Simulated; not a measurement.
## I on Hf(0001): change of the work function

Wanted: Δφ(θ) for I/Hf(0001), starting from the hcp site.

Program: an electronic-structure code. Level of theory: plane-wave DFT, PBE, built-in PAW. Results are calculated unless marked as measured.

### 1. Starting point

The cell holds 4 atoms: 4 Hf. Cell: a = 3.200 Å, b = 3.200 Å, c = 25.594 Å, α = 90.0°, β = 90.0°, γ = 60.0°. Vacuum lies along c.

### 2. The clean slab

The bare slab comes first, as the zero from which every change is counted. The two lowest layers are held at bulk places and the upper ones relax. The dipole correction removes the false field that a one-sided slab makes across the periodic vacuum, so each face gets a flat vacuum level of its own.

input.yaml

```yaml
crystal:
  lattice:
    - [3.2, 0.0, 0.0]
    - [1.6, 2.7712812921, 0.0]
    - [0.0, 0.0, 25.5936]
  atoms:
    - { symbol: Hf, position: [0.6666666667, 0.6666666667, 0.3516504126] }
    - { symbol: Hf, position: [0.0, 0.0, 0.4505501375] }
    - { symbol: Hf, position: [0.6666666667, 0.6666666667, 0.5494498625] }
    - { symbol: Hf, position: [0.0, 0.0, 0.6483495874] }
kpoints:
  mp_grid: { grid: [11, 11, 1] }
hamiltonian:
  xc: pbe
scf:
  occupations: { method: fermi_dirac, width: 0.1 }
  convergence: { dr2_threshold: 1.0e-08 }
efield:
  axis: 3
  dipole_correction: true
  ramp_position: 0.97
  ramp_width: 0.06
relax:
  f_tol: 0.02
  max_steps: 60
  constraints: [{ sites: [0, 1] }]
output:
  write_potential: true
  write_density: true
  volumetric_format: npy
```

Run with:

```console
$ dft run input.yaml --threads 4 --pin off --max-ram 12288MiB --backend cpu --events-out ev --progress --plain --runs-dir out
```

Numbers of over 12 decimals in the logs are rounded to 6 here.

Log:

```text
Engine: dft, x86_64-unknown-linux-gnu
Pseudopotentials: kind: paw
Pseudopotential: Hf, paw, valence charge 26, recommended cutoff 420 eV (normal), Hf.paw
Functional definition: PBE
  parameter kappa = 0.804
  parameter beta = 0.066725
  exchange = pbe_x(kappa = kappa, mu = beta*pi^2/3)
  correlation = pbe_c(beta = beta)
Crystal: 4 atoms, lattice volume = 226.967 Å³
Basis set: ecut = 420 eV, 4501 PW (Γ), exchange–correlation on 48×48×360 points (8 copies of the dense FFT grid, shifted against one another)
Bands: 63, of which v1, the nominal top of the filled ones, is band 52 counted from 1 (51 counted from 0)
Symmetry: 6 space group operations
k-points: 16 of 121 (time reversal used)
Non-local potential: Hf, projectors of the file, l = 0: 3, l = 1: 2, l = 2: 2, l = 3: 3
PAW form: soft (Blöchl's): semilocal exchange-correlation on the pseudo side does not see the compensation charge
PAW one-centre angular grid: Hf, 590 points (default); XC on 64 Gauss nodes
Initial density: superposition of atomic densities (neutral atoms: chi_scale 0, normalization atom), corrected by the library's trained network
Initial wavefunctions: pseudopotential atomic-orbital guess
Functional: x = pbe(κ = 0.804, μ = 0.219515), c = pbe(β = 0.066725)
SCF iter   1: F=—  HF=-62883.574451 eV  |F-HF|=—  |Δ(HF+E_count)|=         —  Δρ=6.82e-3  dr2=2.39e0  ethr=1.77e-3  p=0.000 e·Å  D=2.12e-13 V/Å  ΔV_dip=-0.00 eV  dr2_dipole=3.81e-8  V_vac-E_F(+/−)=4.47/4.47 eV  ⟨swp⟩=5.6  Hψ=3317  notcnv=0
efield: sawtooth ramp at fractional position 0.9700 (set: `efield.ramp_position`, or a place that a band, a saddle search or an elastic batch's reference lends), width 0.0600; the density the first Hamiltonian is built on has a dipole p = 0.000 e·Å; the dipole correction subtracts the counter field D = 2.12e-13 V/Å, which shifts the + side's vacuum level by -0.00 eV against the − side's; the planar-averaged density in the ramp window peaks in size at 2.6e-5 e/Å³
preconditioner: auto → LDOS  [metal: Δε(μ)=0.006 eV  Ē_g=17.072 eV  σ=0.100 eV  W_gap=0.01  n_scr=60 (ndim 8)  ℏωp=24.1 eV  f_vac=0.553  D(μ)=6.17/eV (n_scr^D=18)  β→1.0]
SCF iter   2: F=—  HF=-62883.514087 eV  |F-HF|=—  |Δ(HF+E_count)|=   6.04e-2  Δρ=2.19e-3  dr2=7.60e-2  ethr=1.77e-3  p=0.000 e·Å  D=1.47e-5 V/Å  ΔV_dip=-0.00 eV  dr2_dipole=2.49e-12  V_vac-E_F(+/−)=4.34/4.34 eV  ⟨swp⟩=2.0  Hψ=1289  notcnv=0  defer=5
SCF iter   3: F=—  HF=-62883.510514 eV  |F-HF|=—  |Δ(HF+E_count)|=   3.57e-3  Δρ=1.22e-3  dr2=1.60e-2  ethr=7.30e-5  p=0.000 e·Å  D=4.08e-6 V/Å  ΔV_dip=-0.00 eV  dr2_dipole=1.49e-7  V_vac-E_F(+/−)=4.38/4.38 eV  ⟨swp⟩=2.0  Hψ=1942  notcnv=0  defer=5
SCF iter   4: F=—  HF=-62883.509405 eV  |F-HF|=—  |Δ(HF+E_count)|=   1.11e-3  Δρ=2.67e-4  dr2=6.74e-4  ethr=1.53e-5  p=0.000 e·Å  D=3.10e-6 V/Å  ΔV_dip=-0.00 eV  dr2_dipole=4.51e-10  V_vac-E_F(+/−)=4.37/4.37 eV  ⟨swp⟩=2.0  Hψ=1672  notcnv=0  defer=5
SCF iter   5: F=—  HF=-62883.509546 eV  |F-HF|=—  |Δ(HF+E_count)|=   1.41e-4  Δρ=1.05e-4  dr2=3.85e-5  ethr=6.48e-7  p=0.000 e·Å  D=1.83e-6 V/Å  ΔV_dip=-0.00 eV  dr2_dipole=8.34e-9  V_vac-E_F(+/−)=4.36/4.36 eV  ⟨swp⟩=2.1  Hψ=1291  notcnv=0  defer=5
SCF iter   6: F=—  HF=-62883.509596 eV  |F-HF|=—  |Δ(HF+E_count)|=   4.95e-5  Δρ=4.11e-5  dr2=4.31e-6  ethr=3.70e-8  p=0.000 e·Å  D=1.04e-6 V/Å  ΔV_dip=-0.00 eV  dr2_dipole=9.19e-9  V_vac-E_F(+/−)=4.36/4.36 eV  ⟨swp⟩=2.1  Hψ=1718  notcnv=0  defer=5
SCF iter   7: F=—  HF=-62883.509464 eV  |F-HF|=—  |Δ(HF+E_count)|=   1.32e-4  Δρ=1.45e-5  dr2=7.16e-7  ethr=4.14e-9  p=0.000 e·Å  D=5.69e-7 V/Å  ΔV_dip=-0.00 eV  dr2_dipole=1.06e-9  V_vac-E_F(+/−)=4.36/4.36 eV  ⟨swp⟩=2.2  Hψ=1800  notcnv=0  defer=5
SCF iter   8: F=—  HF=-62883.509465 eV  |F-HF|=—  |Δ(HF+E_count)|=   1.42e-6  Δρ=6.17e-6  dr2=9.06e-8  ethr=6.88e-10  p=0.000 e·Å  D=3.17e-7 V/Å  ΔV_dip=-0.00 eV  dr2_dipole=1.97e-10  V_vac-E_F(+/−)=4.36/4.36 eV  ⟨swp⟩=2.2  Hψ=1740  notcnv=0  defer=5
SCF iter   9: F=-62883.509465 eV  HF=-62883.509465 eV  |F-HF|=6.26e-8  |Δ(HF+E_count)|=   2.83e-7  Δρ=1.96e-6  dr2=9.70e-9  ethr=9.62e-12  p=0.000 e·Å  D=1.93e-7 V/Å  ΔV_dip=-0.00 eV  dr2_dipole=4.22e-13  V_vac-E_F(+/−)=4.36/4.36 eV  ⟨swp⟩=8.9  Hψ=8820  notcnv=0
SCF 1 converged in 9 iterations: F = -62883.509465 eV  dr2 = 9.70e-9
  greatest PAW one-centre occupation: 0.999 electrons in one spin orbital (limit 2), on the Hf atom at site 0 (counted from 0), in its partial waves of l = 0
relax step   1: F+E_penalty+E_count = -62883.50946546 eV  Δ(F+E_penalty+E_count) = +0.000e0 eV  max|allowed force component| = 8.358e-1 eV/Å  Δτ_max = 0.0000 Å  (9 SCF iters, accepted)
Initial density: handed on by an earlier stage of this run
Initial wavefunctions: those handed on with the density
SCF iter   1: F=—  HF=-62883.673853 eV  |F-HF|=—  |Δ(HF+E_count)|=         —  Δρ=9.47e-3  dr2=3.44e0  ethr=3.10e-3  p=0.000 e·Å  D=1.94e-7 V/Å  ΔV_dip=-0.00 eV  dr2_dipole=7.16e-1  V_vac-E_F(+/−)=4.38/4.38 eV  ⟨swp⟩=4.1  Hψ=2096  notcnv=0  defer=4
efield: sawtooth ramp at fractional position 0.9700 (set: `efield.ramp_position`, or a place that a band, a saddle search or an elastic batch's reference lends), width 0.0600; the density the first Hamiltonian is built on has a dipole p = 0.000 e·Å; the dipole correction subtracts the counter field D = 1.94e-7 V/Å, which shifts the + side's vacuum level by -0.00 eV against the − side's; the planar-averaged density in the ramp window peaks in size at 1.4e-7 e/Å³
preconditioner: auto → LDOS  [metal: Δε(μ)=0.022 eV  Ē_g=17.085 eV  σ=0.100 eV  W_gap=0.05  n_scr=60 (ndim 8)  ℏωp=24.1 eV  f_vac=0.556  D(μ)=5.09/eV (n_scr^D=16)  β→1.0]
SCF iter   2: F=—  HF=-62883.541888 eV  |F-HF|=—  |Δ(HF+E_count)|=   1.32e-1  Δρ=6.16e-3  dr2=4.56e-1  ethr=3.10e-3  p=0.010 e·Å  D=7.86e-3 V/Å  ΔV_dip=-0.20 eV  dr2_dipole=2.07e-2  V_vac-E_F(+/−)=4.17/4.37 eV  ⟨swp⟩=2.6  Hψ=1453  notcnv=0  defer=8
SCF iter   3: F=—  HF=-62883.509836 eV  |F-HF|=—  |Δ(HF+E_count)|=   3.21e-2  Δρ=2.74e-3  dr2=4.58e-2  ethr=4.38e-4  p=0.006 e·Å  D=4.73e-3 V/Å  ΔV_dip=-0.12 eV  dr2_dipole=2.12e-6  V_vac-E_F(+/−)=4.26/4.38 eV  ⟨swp⟩=3.1  Hψ=2017  notcnv=0  defer=8
SCF iter   4: F=—  HF=-62883.501331 eV  |F-HF|=—  |Δ(HF+E_count)|=   8.51e-3  Δρ=6.01e-4  dr2=1.43e-3  ethr=4.40e-5  p=0.007 e·Å  D=5.80e-3 V/Å  ΔV_dip=-0.15 eV  dr2_dipole=7.90e-7  V_vac-E_F(+/−)=4.23/4.38 eV  ⟨swp⟩=2.0  Hψ=1900  notcnv=0  defer=8
[...]
SCF iter   5: F=—  HF=-62883.571178 eV  |F-HF|=—  |Δ(HF+E_count)|=   1.72e-5  Δρ=1.70e-4  dr2=1.55e-4  ethr=1.05e-6  p=0.003 e·Å  D=2.09e-3 V/Å  ΔV_dip=-0.05 eV  dr2_dipole=1.65e-5  V_vac-E_F(+/−)=4.33/4.38 eV  ⟨swp⟩=2.0  Hψ=1542  notcnv=0  defer=7
SCF iter   6: F=—  HF=-62883.571184 eV  |F-HF|=—  |Δ(HF+E_count)|=   5.99e-6  Δρ=5.09e-5  dr2=1.40e-5  ethr=1.49e-7  p=0.002 e·Å  D=1.74e-3 V/Å  ΔV_dip=-0.04 eV  dr2_dipole=6.27e-6  V_vac-E_F(+/−)=4.33/4.38 eV  ⟨swp⟩=2.0  Hψ=1827  notcnv=0  defer=7
SCF iter   7: F=—  HF=-62883.571176 eV  |F-HF|=—  |Δ(HF+E_count)|=   7.92e-6  Δρ=1.67e-5  dr2=6.21e-7  ethr=1.34e-8  p=0.002 e·Å  D=1.60e-3 V/Å  ΔV_dip=-0.04 eV  dr2_dipole=4.49e-8  V_vac-E_F(+/−)=4.34/4.38 eV  ⟨swp⟩=2.0  Hψ=1860  notcnv=0  defer=7
SCF iter   8: F=—  HF=-62883.571047 eV  |F-HF|=—  |Δ(HF+E_count)|=   1.29e-4  Δρ=6.23e-6  dr2=3.42e-7  ethr=5.97e-10  p=0.002 e·Å  D=1.53e-3 V/Å  ΔV_dip=-0.04 eV  dr2_dipole=1.03e-7  V_vac-E_F(+/−)=4.34/4.38 eV  ⟨swp⟩=2.2  Hψ=1824  notcnv=0  defer=7
SCF iter   9: F=—  HF=-62883.571047 eV  |F-HF|=—  |Δ(HF+E_count)|=   1.20e-7  Δρ=2.08e-6  dr2=4.56e-8  ethr=3.29e-10  p=0.002 e·Å  D=1.51e-3 V/Å  ΔV_dip=-0.04 eV  dr2_dipole=1.22e-8  V_vac-E_F(+/−)=4.34/4.38 eV  ⟨swp⟩=2.8  Hψ=1650  notcnv=0  defer=7
SCF iter  10: F=—  HF=-62883.571047 eV  |F-HF|=—  |Δ(HF+E_count)|=   2.07e-8  Δρ=8.31e-7  dr2=1.42e-8  ethr=9.62e-12  p=0.002 e·Å  D=1.50e-3 V/Å  ΔV_dip=-0.04 eV  dr2_dipole=4.76e-9  V_vac-E_F(+/−)=4.34/4.38 eV  ⟨swp⟩=10.5  Hψ=8266  notcnv=0
SCF iter  11: F=-62883.571047 eV  HF=-62883.571047 eV  |F-HF|=3.64e-11  |Δ(HF+E_count)|=   3.29e-9  Δρ=3.43e-7  dr2=1.08e-9  ethr=9.62e-12  p=0.002 e·Å  D=1.49e-3 V/Å  ΔV_dip=-0.04 eV  dr2_dipole=1.62e-10  V_vac-E_F(+/−)=4.34/4.38 eV  ⟨swp⟩=9.3  Hψ=7163  notcnv=0
SCF 3 converged in 11 iterations: F = -62883.571047 eV  dr2 = 1.08e-9
relax step   3: F+E_penalty+E_count = -62883.57104734 eV  Δ(F+E_penalty+E_count) = -6.158e-2 eV  max|allowed force component| = 1.698e-1 eV/Å  Δτ_max = 0.0942 Å  (11 SCF iters, accepted)
[...]
relax step   4: F+E_penalty+E_count = -62883.57293000 eV  Δ(F+E_penalty+E_count) = -1.883e-3 eV  max|allowed force component| = 5.017e-2 eV/Å  Δτ_max = 0.0184 Å  (8 SCF iters, accepted)
SCF iter   1: F=—  HF=-62883.573448 eV  |F-HF|=—  |Δ(HF+E_count)|=         —  Δρ=3.48e-4  dr2=2.57e-3  ethr=4.20e-5  p=0.003 e·Å  D=2.28e-3 V/Å  ΔV_dip=-0.06 eV  dr2_dipole=4.50e-5  V_vac-E_F(+/−)=4.32/4.38 eV  ⟨swp⟩=2.0  Hψ=1415  notcnv=0  defer=8
efield: sawtooth ramp at fractional position 0.9700 (set: `efield.ramp_position`, or a place that a band, a saddle search or an elastic batch's reference lends), width 0.0600; the density the first Hamiltonian is built on has a dipole p = 0.003 e·Å; the dipole correction subtracts the counter field D = 2.28e-3 V/Å, which shifts the + side's vacuum level by -0.06 eV against the − side's; the planar-averaged density in the ramp window peaks in size at 1.6e-7 e/Å³
preconditioner: auto → LDOS  [metal: Δε(μ)=0.044 eV  Ē_g=17.042 eV  σ=0.100 eV  W_gap=0.11  n_scr=60 (ndim 8)  ℏωp=24.1 eV  f_vac=0.554  D(μ)=5.60/eV (n_scr^D=16)  β→1.0]
SCF iter   2: F=—  HF=-62883.573310 eV  |F-HF|=—  |Δ(HF+E_count)|=   1.38e-4  Δρ=1.90e-4  dr2=4.66e-4  ethr=2.47e-6  p=0.002 e·Å  D=1.91e-3 V/Å  ΔV_dip=-0.05 eV  dr2_dipole=4.68e-7  V_vac-E_F(+/−)=4.33/4.38 eV  ⟨swp⟩=2.0  Hψ=1285  notcnv=0  defer=8
SCF iter   3: F=—  HF=-62883.573279 eV  |F-HF|=—  |Δ(HF+E_count)|=   3.04e-5  Δρ=8.00e-5  dr2=3.31e-5  ethr=4.48e-7  p=0.003 e·Å  D=2.07e-3 V/Å  ΔV_dip=-0.05 eV  dr2_dipole=2.71e-7  V_vac-E_F(+/−)=4.33/4.38 eV  ⟨swp⟩=2.0  Hψ=1759  notcnv=0  defer=8
SCF iter   4: F=—  HF=-62883.573293 eV  |F-HF|=—  |Δ(HF+E_count)|=   1.41e-5  Δρ=2.39e-5  dr2=6.60e-6  ethr=3.18e-8  p=0.003 e·Å  D=2.05e-3 V/Å  ΔV_dip=-0.05 eV  dr2_dipole=2.25e-6  V_vac-E_F(+/−)=4.33/4.38 eV  ⟨swp⟩=2.1  Hψ=1761  notcnv=0  defer=8
SCF iter   5: F=—  HF=-62883.573153 eV  |F-HF|=—  |Δ(HF+E_count)|=   1.40e-4  Δρ=8.24e-6  dr2=2.51e-7  ethr=6.35e-9  p=0.003 e·Å  D=2.05e-3 V/Å  ΔV_dip=-0.05 eV  dr2_dipole=6.26e-9  V_vac-E_F(+/−)=4.33/4.38 eV  ⟨swp⟩=2.0  Hψ=1455  notcnv=0  defer=8
SCF iter   6: F=—  HF=-62883.573153 eV  |F-HF|=—  |Δ(HF+E_count)|=   8.32e-8  Δρ=2.82e-6  dr2=4.06e-8  ethr=2.42e-10  p=0.003 e·Å  D=2.06e-3 V/Å  ΔV_dip=-0.05 eV  dr2_dipole=3.62e-9  V_vac-E_F(+/−)=4.33/4.38 eV  ⟨swp⟩=2.0  Hψ=1788  notcnv=0  defer=8
SCF iter   7: F=-62883.573153 eV  HF=-62883.573153 eV  |F-HF|=2.44e-9  |Δ(HF+E_count)|=   3.05e-8  Δρ=1.26e-6  dr2=9.71e-9  ethr=9.62e-12  p=0.003 e·Å  D=2.07e-3 V/Å  ΔV_dip=-0.05 eV  dr2_dipole=2.99e-10  V_vac-E_F(+/−)=4.33/4.38 eV  ⟨swp⟩=10.7  Hψ=8253  notcnv=0
SCF 5 converged in 7 iterations: F = -62883.573153 eV  dr2 = 9.71e-9
relax step   5: F+E_penalty+E_count = -62883.57315347 eV  Δ(F+E_penalty+E_count) = -2.235e-4 eV  max|allowed force component| = 1.351e-3 eV/Å  Δτ_max = 0.0095 Å  (7 SCF iters, accepted)
NSCF: frozen V_eff on 16 k-points
the band table was solved once a step of the walk had ended and its energy, with any forces and stress, was formed, with the checks that follow a solve (4430 applications of the Hamiltonian). They found nothing against the state; the energy, forces and stress were not computed again (output.eigenvalues in the input reference)
SCF converged after 7 iterations
Free energy (F): -62883.573153 eV
Harris-Foulkes:  -62883.573153 eV  (|F-HF|=2.44e-9)
Internal energy: -62883.389085 eV  (E = F + TS)
E sigma→0 (E₀):  -62883.481119 eV
Entropy (-TS):   -0.184069 eV (-46.017 meV/atom)
Fermi energy:    5.323269 eV
Dipole field:    D = 0.002088 V/Å  (p = 0.002619 e·Å, saw-weighted, corrected)
Work function:   Φ+ = 4.3260 eV   Φ− = 4.3795 eV
Levels:          The Fermi level and band energies are counted from a zero that moves with the ramp; work functions are not
--- Per-component energies (eV) ---
  E_band       = -1375.169849
  E_kinetic    = 1692.834669
  E_local      = -197969.434897  (includes V_loc(G=0)·N_el)
  E_nonlocal   = -4977.790685
  E_hartree    = 97625.642028
  E_xc         = -1197.754592
  E_vxc        = -1061.048895  (∫ρ·V_xc dr)
  E_paw        = -27710.420872  (= ΣΔE_a)
  E_vpaw       = 5689.024409  (= ΣTr[D̂ρ^β])
  E_aug_tail   = -0.000005  (compensation charges beyond the density's cutoff)
  E_efield     = 0.000003  (sawtooth field / dipole correction)
  E_vefield    = -0.003801  (∫n·V_field dr)
  E_ewald      = 69653.535266
  E_smearing   = -0.184069  (= −TS)
  E_closure    = 0.000000  (closes the sum)
  Σ components = -62883.573153   (vs F -62883.573153, Δ=0.00e0)
--- Forces (eV/Å), atoms counted from 1 ---
  atom   1  Hf     0.00000000     0.00000000     0.67142803
  atom   2  Hf     0.00000000    -0.00000000    -0.66923904
  atom   3  Hf    -0.00000000     0.00000000    -0.00085115
  atom   4  Hf     0.00000000    -0.00000000    -0.00135143
  max |Σ_I F_I| component: 1.36e-5 eV/Å
--- Band table (eV; the first three rows and the last of 16) ---
  k-point 0: bands = [... 48 lower, 5.0669, 5.3452, 5.7511, 6.0529, 6.4006, 6.4006, 6.5016, 6.5016, ... 7 higher]
  k-point 1: bands = [... 48 lower, 4.9668, 5.2758, 5.5657, 5.9161, 6.1800, 6.2076, 6.5476, 6.5874, ... 7 higher]
  k-point 2: bands = [... 48 lower, 4.6142, 4.9242, 5.1115, 5.5013, 5.6469, 5.9879, 6.3497, 6.6234, ... 7 higher]
  k-point 15: bands = [... 48 lower, 3.9609, 4.3125, 4.4049, 5.1184, 5.2976, 5.5741, 5.5876, 5.7969, ... 7 higher]
--- Relaxed structure (5 steps of the walk, 4 accepted, 0 SCFs on fresh bases) ---
  F+E_penalty+E_count = -62883.57315347 eV   max|allowed force component| = 1.351e-3 eV/Å
  atoms:
    - { symbol: Hf, position: [0.666667, 0.666667, 0.3516504126] }
    - { symbol: Hf, position: [0.0, 0.0, 0.4505501375] }
    - { symbol: Hf, position: [0.666667, 0.666667, 0.553816] }
    - { symbol: Hf, position: [0, 0, 0.646723] }
```

Elapsed: 26 s, on 4 threads of Intel Xeon Platinum 8375C at 2.90GHz (Ice Lake), shared host; peak memory 0.77 GiB; 95 s of CPU time.

Relaxation path:

```tsv
step	energy less that of the first step (eV)	largest force component (eV/Å)
1	0.0000	0.8358
2	0.0080	1.1587
3	-0.0616	0.1698
4	-0.0635	0.0502
5	-0.0637	0.0014
```

Relaxation step 2 was tried and not accepted.

The run keeps the 6 symmetry operations that it works with, so distortions that break them were not tested.

The atoms that moved most (Å):

```tsv
atom	dx	dy	dz	length
Hf3	0.000	0.000	0.112	0.112
Hf4	0.000	0.000	-0.042	0.042
```

Final coordinates:

```xyz
4
Lattice="3.2000 0.0000 0.0000 1.6000 2.7713 0.0000 0.0000 0.0000 25.5936" Properties=species:S:1:pos:R:3
Hf    3.2000    1.8475    9.0000
Hf    0.0000    0.0000   11.5312
Hf    3.2000    1.8475   14.1742
Hf    0.0000    0.0000   16.5520
```

Numbers from this step:

- energy at zero smearing: -62883.4811 eV
- work function, upper face: 4.326 eV
- work function, lower face: 4.379 eV
- dipole along the normal: 0.002619 e·Å
- step between the vacuum levels: -0.05344 eV

Running mean over 2.5312 Å of the planar mean; the ramp of the sawtooth is left out. Table of electron's electrostatic potential energy less the Fermi level by z:

z (Å), electron's electrostatic potential energy less the Fermi level (eV) and a bar from the least value:
```
      3.0       4.38 ##############################
      3.5       4.38 ##############################
      4.0       4.38 ##############################
      4.5       4.37 ##############################
      5.0       4.35 ##############################
      5.5       4.29 ##############################
      6.0       4.13 #############################
      6.5       3.64 ############################
      7.0       2.31 #########################
      7.5      -0.57 ##################
      8.0      -4.04 ##########
      8.5      -6.60 ####
      9.0      -7.40 ##
      9.5      -7.41 ##
     10.0      -7.30 ##
     10.5      -7.25 ##
     11.0      -7.26 ##
     11.5      -7.25 ##
     12.0      -7.07 ###
     12.5      -6.73 ####
     13.0      -6.67 ####
     13.5      -6.89 ###
     14.0      -7.23 ##
     14.5      -7.58 #
     15.0      -8.07 
     15.5      -8.21 
     16.0      -7.96 #
     16.5      -7.55 ##
     17.0      -6.75 ###
     17.5      -4.39 #########
     18.0      -0.95 #################
     18.5       2.05 ########################
     19.0       3.51 ############################
     19.5       4.05 #############################
     20.0       4.23 ##############################
     20.5       4.30 ##############################
     21.0       4.32 ##############################
     21.5       4.32 ##############################
     22.0       4.33 ##############################
     22.5       4.33 ##############################
```

The relaxation took 5 steps and lowered the energy by 0.064 eV; the largest force on the free atoms ends at 0.0014 eV/Å.

The work function of the upper face is 4.33 eV.

(Part 1 of 5 ends here.)

[Logs are printed without paths, hosts, clocks, repeated set-up lines and the standing remarks that a program may print on its own settings, such as how far it seeks lower states.]

[Hosts, paths, dates, database ids (printed as entryN), source tags and the programs' standing remarks are cut or masked in the printed files.]

[Maps of the electrostatic potential energy from the program leave out the sawtooth potential of an applied field or a dipole correction, so their vacuum need not be flat; planar profiles and work functions include it.]
